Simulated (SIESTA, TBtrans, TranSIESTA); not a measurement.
# two W(110) faces with their outer planes 3.7 Å apart: electron transport, part 4 of 4

Wanted: T(E) and the current-voltage curve of two W(110) faces with their outer planes 3.7 Å apart. The current runs along the third cell vector; the first and last atoms are layers of the leads.

SIESTA 5.4.2, TranSIESTA 5.4.2 and TBtrans 5.4.2; PBE, numerical atomic orbitals (SZP), PseudoDojo norm-conserving files converted to PSML; Green functions with half-infinite leads (the session's first sound run).

So far. Step 11 (Transmission and current under bias, bias 0.8 V): The current is 6.62 μA for both spins, so I/V is 0.107 G0. TBtrans prints one spin, half of that.

## Step 12: Transmission and current under bias, bias 1 V

Level of this step: PBE, numerical atomic orbitals (SZP), PseudoDojo norm-conserving files converted to PSML; open system by non-equilibrium Green functions (TBtrans).

The self-consistent run for this step, of the same form as before, is left out; it ended after 28 cycles with 5.1e-4 electron out of balance.

Contents of TBT.fdf:

```
TS.Voltage 1.0 eV
%block TBT.k
  16 0 0 0.0
  0 18 0 0.0
  0 0 1 0.0
%endblock TBT.k
%block TBT.Contour.line
  from -1.02 eV to 1.02 eV
  delta 0.04 eV
  method mid-rule
%endblock TBT.Contour.line
TBT.T.Bulk true
TBT.DOS.Gf true
TBT.T.Eig 0
TBT.Elecs.Eta 0.0001 eV
%include DEV.fdf
```

Command:

```sh
$ OMP_NUM_THREADS=1 mpirun -n 4 tbtrans TBT.fdf > main.tbt1.out
```

Log:

```text
[set-up: chosen lines alone; mixer, timer, moment and ruler lines and repeats of a warning are left out throughout]
                           *  WELCOME TO TBtrans  *
reinit: Reading from file TBT.fdf
reinit: System Label: DEV
tbt: Number of transport k-points = 146
tbt: Electronic temperature (reference)             =  300.0000 K
tbt: Voltage                                        =    1.0000 Volts
tbt:           >> Electrodes <<
tbt: >> Left
tbt:   Chemical shift                               =    0.500000 eV
[...]
tbt:   Chemical shift                               =   -0.500000 eV
tbt:   Electronic temperature                       =  300.000000 K
tbt:   Electrode self-energy imaginary Eta          =  0.1000E-03 eV
ts:              >> TBtrans contour <<
 Left principal cell is perfect!
 Right principal cell is perfect!
Region (4): [A]-device
  [ 5 -- 8 ]
  [ 1 -- 4 ]
  [ 5 -- 7 ]
  [ 9 -- 12 ]
  [ 6 -- 8 ]
Region (3): [TRI] device region
tbt: [memory] sum of electrode and sparse: 4.456 MB
tbt: Estimated file size of DEV.TBT.nc: 4.525 MB
[...]
Currents (ensure entire Fermi function window):
Left -> Right, V [V] / I [A]:  1.00000     V / 0.394574E-05 A
Left -> Right, V [V] / P [W]:  1.00000     V / -.171620E-05 W
```

Elapsed: 25 s, on 4 MPI ranks of Intel Xeon Platinum 8488C (Sapphire Rapids), shared host; peak memory 0.2 GiB.

One spin; bias 1 V. Table of transmission by energy, zero at the mean Fermi level:

| energy (eV) | transmission |
| --- | --- |
| -1.000 | 0.150 |
| -0.960 | 0.153 |
| -0.880 | 0.142 |
| -0.840 | 0.129 |
| -0.800 | 0.125 |
| -0.720 | 0.123 |
| -0.680 | 0.119 |
| -0.640 | 0.109 |
| -0.560 | 0.0977 |
| -0.520 | 0.0931 |
| -0.440 | 0.0847 |
| -0.400 | 0.0796 |
| -0.360 | 0.0740 |
| -0.280 | 0.0706 |
| -0.240 | 0.0732 |
| -0.200 | 0.0843 |
| -0.120 | 0.0881 |
| -0.080 | 0.0906 |
| -0.040 | 0.0949 |
| 0.000 | 0.0982 |
| 0.040 | 0.0925 |
| 0.080 | 0.0877 |
| 0.120 | 0.0990 |
| 0.200 | 0.113 |
| 0.240 | 0.114 |
| 0.280 | 0.124 |
| 0.360 | 0.137 |
| 0.400 | 0.146 |
| 0.440 | 0.150 |
| 0.520 | 0.168 |
| 0.560 | 0.180 |
| 0.640 | 0.202 |
| 0.680 | 0.204 |
| 0.720 | 0.225 |
| 0.800 | 0.263 |
| 0.840 | 0.270 |
| 0.880 | 0.289 |
| 0.960 | 0.324 |
| 1.000 | 0.324 |

The current is 7.89 μA for both spins, so I/V is 0.102 G0. TBtrans prints one spin, half of that.

## Step 13: The series together

Results by setting:

| bias (V) | current (A, both spins) |
| --- | --- |
| 0.2 | 2.12e-6 |
| 0.4 | 3.84e-6 |
| 0.6 | 5.41e-6 |
| 0.8 | 6.62e-6 |
| 1 | 7.89e-6 |

The runs together. Transmission against energy, zero at the mean Fermi level:

| energy (eV) | 0.2 | 0.4 | 0.6 | 0.8 | 1 |
| --- | --- | --- | --- | --- | --- |
| -1.000 | 0.213 | 0.201 | 0.158 | 0.146 | 0.150 |
| -0.920 | 0.199 | 0.168 | 0.132 | 0.148 | 0.149 |
| -0.840 | 0.178 | 0.147 | 0.147 | 0.127 | 0.129 |
| -0.760 | 0.157 | 0.145 | 0.132 | 0.129 | 0.115 |
| -0.680 | 0.139 | 0.145 | 0.127 | 0.122 | 0.119 |
| -0.600 | 0.137 | 0.130 | 0.126 | 0.106 | 0.101 |
| -0.520 | 0.135 | 0.125 | 0.116 | 0.111 | 0.0931 |
| -0.440 | 0.137 | 0.128 | 0.114 | 0.112 | 0.0847 |
| -0.360 | 0.149 | 0.133 | 0.123 | 0.0881 | 0.0740 |
| -0.280 | 0.150 | 0.138 | 0.0992 | 0.0738 | 0.0706 |
| -0.200 | 0.133 | 0.108 | 0.0917 | 0.0832 | 0.0843 |
| -0.120 | 0.127 | 0.106 | 0.0930 | 0.0914 | 0.0881 |
| -0.040 | 0.137 | 0.114 | 0.101 | 0.0925 | 0.0949 |
| 0.000 | 0.140 | 0.128 | 0.114 | 0.107 | 0.0982 |
| 0.040 | 0.138 | 0.128 | 0.121 | 0.111 | 0.0925 |
| 0.120 | 0.134 | 0.136 | 0.142 | 0.115 | 0.0990 |
| 0.200 | 0.147 | 0.144 | 0.144 | 0.128 | 0.113 |
| 0.280 | 0.175 | 0.151 | 0.125 | 0.130 | 0.124 |
| 0.360 | 0.196 | 0.158 | 0.136 | 0.136 | 0.137 |
| 0.440 | 0.229 | 0.187 | 0.173 | 0.159 | 0.150 |
| 0.520 | 0.267 | 0.226 | 0.211 | 0.189 | 0.168 |
| 0.600 | 0.281 | 0.267 | 0.241 | 0.207 | 0.190 |
| 0.680 | 0.303 | 0.296 | 0.265 | 0.239 | 0.204 |
| 0.760 | 0.313 | 0.297 | 0.293 | 0.261 | 0.233 |
| 0.840 | 0.339 | 0.320 | 0.316 | 0.312 | 0.270 |
| 0.920 | 0.367 | 0.346 | 0.333 | 0.328 | 0.311 |
| 1.000 | 0.385 | 0.373 | 0.360 | 0.345 | 0.324 |

## Step 14: The I-V curve

This step: PBE, numerical atomic orbitals (SZP), PseudoDojo norm-conserving files converted to PSML; open system by non-equilibrium Green functions (SIESTA post-processed).

The currents of all voltages are gathered, beside the estimate that a fixed zero-bias T(E) would give.

Table of current through one cell, both spins by bias:

| bias (V) | self-consistent (μA) | from the zero-bias transmission (μA) |
| --- | --- | --- |
| 0.000 | 0 | 0 |
| 0.200 | 2.12 | 2.39 |
| 0.400 | 3.84 | 4.87 |
| 0.600 | 5.41 | 7.54 |
| 0.800 | 6.62 | 10.5 |
| 1.000 | 7.89 | 13.7 |

## Step 15: The junction at zero bias: basis = "DZP"

This step: PBE, numerical atomic orbitals (DZP), PseudoDojo norm-conserving files converted to PSML; open system by non-equilibrium Green functions (TranSIESTA 5.4.2).

Changed here: basis DZP. A smaller basis is cheaper as a rule and a larger one more complete; the conductance shows what that is worth. The electrode was run again at this level first.

Contents of DEV.fdf:

```
SystemLabel DEV
NumberOfAtoms 12
NumberOfSpecies 1
%block ChemicalSpeciesLabel
  1 74 W
%endblock ChemicalSpeciesLabel
LatticeConstant 1.0 Ang
%block LatticeVectors
  3.180000 0.000000 0.000000
  1.590000 2.248600 0.000000
  0.000000 0.000000 28.434595
%endblock LatticeVectors
AtomicCoordinatesFormat Ang
%block AtomicCoordinatesAndAtomicSpecies
  0.000000 0.000000 1.124300 1
  1.590000 0.000000 3.372899 1
  0.000000 0.000000 5.621499 1
  1.590000 0.000000 7.870098 1
  0.000000 0.000000 10.118698 1
  1.590000 0.000000 12.367298 1
  0.000000 0.000000 16.067298 1
  1.590000 0.000000 18.315897 1
  0.000000 0.000000 20.564497 1
  1.590000 0.000000 22.813096 1
  0.000000 0.000000 25.061696 1
  1.590000 0.000000 27.310295 1
%endblock AtomicCoordinatesAndAtomicSpecies
XC.Functional GGA
XC.Authors PBE
PAO.BasisSize DZP
PAO.EnergyShift 0.01 Ry
PAO.SplitNorm 0.15
Mesh.Cutoff 300 Ry
ElectronicTemperature 300 K
Spin non-polarized
MaxSCFIterations 200
SCF.MustConverge true
SCF.DM.Tolerance 0.002
SCF.H.Tolerance 0.03 eV
TS.SCF.DM.Tolerance 0.0001
TS.SCF.H.Tolerance 2.205e-04 Ry
SCF.Mixer.Method Pulay
SCF.Mixer.Weight 0.05
SCF.Mixer.History 10
WriteMullikenPop 1
%block kgrid.MonkhorstPack
  8 0 0 0.0
  0 10 0 0.0
  0 0 2 0.0
%endblock kgrid.MonkhorstPack
%block TS.Elecs
  Left
  Right
%endblock TS.Elecs
%block TS.Elec.Left
  HS ELEC.TSHS
  DM-init bulk
  chemical-potential Left
  semi-inf-direction -A3
  electrode-position 1
  bulk true
  Eta 0.0001 eV
  Out-of-core true
  tbt.Out-of-core false
%endblock TS.Elec.Left
%block TS.Elec.Right
  HS ELEC.TSHS
  DM-init bulk
  chemical-potential Right
  semi-inf-direction +A3
  electrode-position end -1
  bulk true
  Eta 0.0001 eV
  Out-of-core true
  tbt.Out-of-core false
%endblock TS.Elec.Right
%block TS.ChemPots
  Left
  Right
%endblock TS.ChemPots
%block TS.ChemPot.Left
  mu V/2
  contour.eq
    begin
      C-Left
      T-Left
    end
%endblock TS.ChemPot.Left
%block TS.Contour.C-Left
  part circle
  from -100.0 eV + V/2 to -10 kT + V/2
  points 40
  method g-legendre
%endblock TS.Contour.C-Left
%block TS.Contour.T-Left
  part tail
  from prev to inf
  points 10
  method g-fermi
%endblock TS.Contour.T-Left
%block TS.ChemPot.Right
  mu -V/2
  contour.eq
    begin
      C-Right
      T-Right
    end
%endblock TS.ChemPot.Right
%block TS.Contour.C-Right
  part circle
  from -100.0 eV - V/2 to -10 kT - V/2
  points 40
  method g-legendre
%endblock TS.Contour.C-Right
%block TS.Contour.T-Right
  part tail
  from prev to inf
  points 10
  method g-fermi
%endblock TS.Contour.T-Right
TS.Elecs.Neglect.Principal true
TS.Contours.Eq.Pole 2.5 eV
%block TS.Contours.nEq
  neq
%endblock TS.Contours.nEq
%block TS.Contour.nEq.neq
  part line
  from -|V|/2 - 5 kT to |V|/2 + 5 kT
  delta 0.02 eV
  method mid-rule
%endblock TS.Contour.nEq.neq
Diag.ParallelOverK true
SaveElectrostaticPotential true
DM.UseSaveDM true
SolutionMethod transiesta
TS.Voltage 0 eV
TS.SCF.dQ.Converge false
TS.Contours.nEq.Eta 0.005 eV
```

Command:

```sh
$ OMP_NUM_THREADS=1 mpirun -n 4 siesta DEV.fdf > main.v0.scf0.out
```

Log:

```text
[...]
initatomlists: Number of atoms, orbitals, and projectors:     12   228   384
siesta: k-grid: Number of k-points = 93
ts: Voltage                                         =    0.0000 Volts
Attempting to read DM, EDM from TSDE file... Failed...
Attempting to read DM from file... Failed...
InitMesh: MESH = 32 x 30 x 320 = 307200
[...]
iscf     Eharris(eV)        E_KS(eV)     FreeEng(eV)     dDmax    Ef(eV) dHmax(eV)
[...]
ts-scf:   14   -31876.707969   -31876.710899   -31876.710899  0.000124 -3.808222  0.007384
[...]
ts-scf:   16   -31876.725610   -31876.719473   -31876.719473  0.000118 -3.808222  0.001492
ts-q:    54.850    54.821     1.165    54.821     1.165  0.109E-02
ts-scf:   17   -31876.717052   -31876.718270   -31876.718270  0.000032 -3.808222  0.001356
[...]
SCF Convergence by DM+H criterion
max |DM_out - DM_in|         :     0.0000321476
max |H_out - H_in|      (eV) :     0.0013563581
     Q(TS) - Q(dev)          :     0.0010945248
SCF cycle converged after 17 iterations
Total charge                  [Q]  :    168.00109
Excess charge                [dQ]  :  1.09452E-03
siesta:         Total =  -24756.331886
siesta:         Fermi =      -3.808222
Job completed
```

The job ended after 1.8 min (4 MPI ranks; peak memory 0.99 GiB).

Numbers from this step:

| Property | Result |
| --- | --- |
| orbitals | 228 |
| excess charge of the open region | 0.00109 e |

The open region is not held to a fixed charge; it ends 0.0011 electron over neutrality, which is small.

## Step 16: T(E) at 0 V: basis = "DZP"

This step: PBE, numerical atomic orbitals (DZP), PseudoDojo norm-conserving files converted to PSML; open system by non-equilibrium Green functions (TBtrans 5.4.2).

Changes to TBT.fdf since step 12:

```diff
@@ -1,2 +1,2 @@
-TS.Voltage 1.0 eV
+TS.Voltage 0 eV
 %block TBT.k
```

Command:

```sh
$ OMP_NUM_THREADS=1 mpirun -n 4 tbtrans TBT.fdf > main.v0.tbt0.out
```

Log:

```text
[set-up: chosen lines alone; mixer, timer, moment and ruler lines and repeats of a warning are left out throughout]
                           *  WELCOME TO TBtrans  *
reinit: Reading from file TBT.fdf
reinit: System Label: DEV
tbt: Number of transport k-points = 146
tbt: Electronic temperature (reference)             =  300.0000 K
tbt: No applied bias
tbt:           >> Electrodes <<
tbt: >> Left
tbt:   Chemical shift                               =    0.000000 eV
tbt:   Electronic temperature                       =  300.000000 K
[...]
tbt:   Chemical shift                               =    0.000000 eV
tbt:   Electronic temperature                       =  300.000000 K
tbt:   Electrode self-energy imaginary Eta          =  0.1000E-03 eV
ts:              >> TBtrans contour <<
 Left principal cell is perfect!
 Right principal cell is perfect!
Region (4): [A]-device
  [ 5 -- 8 ]
  [ 1 -- 4 ]
  [ 5 -- 7 ]
  [ 9 -- 12 ]
  [ 6 -- 8 ]
Region (3): [TRI] device region
tbt: [memory] sum of electrode and sparse: 8.259 MB
tbt: Estimated file size of DEV.TBT.nc: 6.571 MB
[...]
Currents (ensure entire Fermi function window):
Left -> Right, V [V] / I [A]:  0.00000     V /  0.00000     A
Left -> Right, V [V] / P [W]:  0.00000     V /  0.00000     W
```

The job ended after 61 s (4 MPI ranks; peak memory 0.22 GiB).

Numbers from this step:

- transmission at the Fermi level: 0.1700
- open channels of the lead: 0.8950
- conductance: 0.1710 G₀
- conductance per area: 1.85e14 S/m²

One spin. The transmission by energy, zero at the Fermi level:

| energy (eV) | transmission |
| --- | --- |
| -1.000 | 0.239 |
| -0.920 | 0.233 |
| -0.880 | 0.232 |
| -0.800 | 0.208 |
| -0.720 | 0.193 |
| -0.640 | 0.176 |
| -0.600 | 0.157 |
| -0.520 | 0.157 |
| -0.440 | 0.148 |
| -0.360 | 0.156 |
| -0.320 | 0.159 |
| -0.240 | 0.154 |
| -0.160 | 0.157 |
| -0.120 | 0.163 |
| -0.040 | 0.163 |
| 0.000 | 0.170 |
| 0.040 | 0.176 |
| 0.120 | 0.193 |
| 0.160 | 0.201 |
| 0.240 | 0.206 |
| 0.320 | 0.238 |
| 0.360 | 0.249 |
| 0.440 | 0.295 |
| 0.520 | 0.300 |
| 0.600 | 0.306 |
| 0.640 | 0.323 |
| 0.720 | 0.346 |
| 0.800 | 0.369 |
| 0.880 | 0.384 |
| 0.920 | 0.393 |
| 1.000 | 0.410 |

The conductance is 0.171 G0, 11 % over that of the case first run. Per area that is a resistance of 0.00540 Ω µm², or 4.37 fΩ m² once the contact resistance of the lead's 0.8964 channels (thermal mean) is taken off.

## Step 17: Self-consistent junction under bias

This step: PBE, numerical atomic orbitals (DZP), PseudoDojo norm-conserving files converted to PSML; open system by non-equilibrium Green functions (TranSIESTA 5.4.2).

At this level the bias starts from its own zero-bias density: 0.2 V.

Changes to DEV.fdf since step 15:

```diff
@@ -35,3 +35,3 @@
 Spin non-polarized
-MaxSCFIterations 200
+MaxSCFIterations 120
 SCF.MustConverge true
@@ -40,6 +40,6 @@
 TS.SCF.DM.Tolerance 0.0001
-TS.SCF.H.Tolerance 2.205e-04 Ry
+TS.SCF.H.Tolerance 3.675e-04 Ry
 SCF.Mixer.Method Pulay
 SCF.Mixer.Weight 0.05
-SCF.Mixer.History 10
+SCF.Mixer.History 4
 WriteMullikenPop 1
@@ -135,3 +135,3 @@
 SolutionMethod transiesta
-TS.Voltage 0 eV
+TS.Voltage 0.2 eV
 TS.SCF.dQ.Converge false
```

Command:

```sh
$ OMP_NUM_THREADS=1 mpirun -n 4 siesta DEV.fdf > main.v0.scf0.2.out
```

Log:

```text
[set-up: chosen lines alone; mixer, timer, moment and ruler lines and repeats of a warning are left out throughout]
                           *  WELCOME TO SIESTA  *
reinit: Reading from file DEV.fdf
reinit: System Label: DEV
Semicore shell(s) with  8 electrons included in the valence for W
# WARNING: This information might be incomplete!
siesta: System type = bulk
initatomlists: Number of atoms, orbitals, and projectors:     12   228   384
redata: Spin configuration                          = none
redata: Mesh Cutoff                                 =   300.0000 Ry
redata: Max. number of SCF Iter                     =      120
Total number of electrons:   168.000000
siesta: k-grid: Number of k-points = 93
Electrode: Left has very few k-points in the semi-infinite direction, at least 20 is recommended.
ts: Voltage                                         =    0.2000 Volts
ts: Electronic temperature                          =  300.000000 K
ts: Solution method                                 =    BTD
ts:           >> Electrodes <<
ts: >> Left
ts:   Semi-infinite direction for electrode         = negative wrt. E3
ts:   Chemical shift                                =    0.100000 eV
ts:   Electronic temperature                        =  300.000000 K
ts:   Bulk H, S in electrode region                 =    T
ts: >> Right
ts:   Semi-infinite direction for electrode         = positive wrt. E3
ts:   Chemical shift                                =   -0.100000 eV
ts:   Electronic temperature                        =  300.000000 K
ts:   Bulk H, S in electrode region                 =    T
ts:            >> Residual contour <<
ts:    Number of poles                              =   16
ts:    Number of poles                              =   16
ts:          >> Equilibrium contour <<
ts:         >> non-Equilibrium contour <<
 Left principal cell is perfect!
 Right principal cell is perfect!
Attempting to read DM, EDM from TSDE file... Succeeded...
                     *  WELCOME TO TRANSIESTA  *
InitMesh: MESH = 32 x 30 x 320 = 307200
InitMesh: Mesh cutoff (required, used) =   300.000   350.032 Ry
[...]
transiesta: Charge distribution, target =    168.00000
Total charge                  [Q]  :    168.00111
Device                        [D]  :     54.85026
Left                          [E1] :    54.82143
Left                 / device [C1] :     1.16473
Right                         [E2] :    54.82143
Right                / device [C2] :     1.16470
Other                         [O]  :      1.17857
Excess charge                [dQ]  :  1.11330E-03
ts-q:         D        E1        C1        E2        C2         dQ
ts-q:    54.917    54.821     1.264    54.821     0.831 -0.166E+00
[...]
iscf     Eharris(eV)        E_KS(eV)     FreeEng(eV)     dDmax    Ef(eV) dHmax(eV)
ts-scf:    1   -31843.419235   -31864.588965   -31864.588965  0.106041 -3.808222 29.211478
ts-q:   157.289    54.821  -200.778    54.821     1.205 -0.995E+02
ts-scf:    2   958282.914262   240004.247526   240004.247526228.027090 -3.808222**********
[... further lines left out ...]
ts-scf:  118   -21063.710323   -24993.704258   -24993.704258190.925154 -3.808222888.565622
ts-q:   144.086    54.821   -58.310    54.821  -109.601 -0.810E+02
ts-scf:  119   182239.425021    24534.657084    24534.657084153.108235 -3.808222**********
ts-q:   151.356    54.821   -59.362    54.821  -123.210 -0.884E+02
ts-scf:  120    67322.536884    40117.597512    40117.597512 41.031534 -3.808222**********
SCF_NOT_CONV: SCF did not converge in maximum number of steps (required).
[...]
Stopping Program from Node:    0
```

Wall time 15 min (4 MPI ranks); peak memory 0.9 GiB.

The run stopped without converging, so none of its numbers is a property of the system.

Under bias the cycle did not settle; smaller steps in voltage or gentler mixing are the usual cure. The sweep ends here.

## Step 18: Outcome

```yaml
conductance_first_run: 0.153 G₀
conductance_basis_dzp: 0.171 G₀
current_at_1_v_first_run: 7.89 μA
```

In words: The junction conducts 0.153 G0 at zero bias and carries 7.89 μA at 1 V. In the case first run the junction passes 18 % of what the lead's channels allow. At 1 V the self-consistent current is 0.58 times what the zero-bias transmission gives. At 0.6 V, 56 % of the bias drops between the leads' faces. The geometry stands as built, unrelaxed; at zero bias the first case bears forces up to 0.72 eV/Å on atoms away from the electrode layers. The transverse mesh and the energy step were not refined, so the conductance is not shown to be converged. TranSIESTA warns that the electrodes have fewer than the 20 k-points along the current that it recommends. Spin-orbit coupling is left out. Of the session's 18 records, 3 are not shown: repeated electrode runs and relaxations, cycles of the same form as earlier ones, some side tests of settings, or summaries that rest on unsound runs.

[Logs are printed without paths, hosts, clocks, repeated set-up lines and the standing remarks that a program may print on its own settings, such as how far it seeks lower states.]

[Hosts, paths, dates, database ids (printed as entryN), source tags and the programs' standing remarks are cut or masked in the printed files.]

[The hand estimate by Mott's formula is printed only where it lies within 25 % of the full integral.]
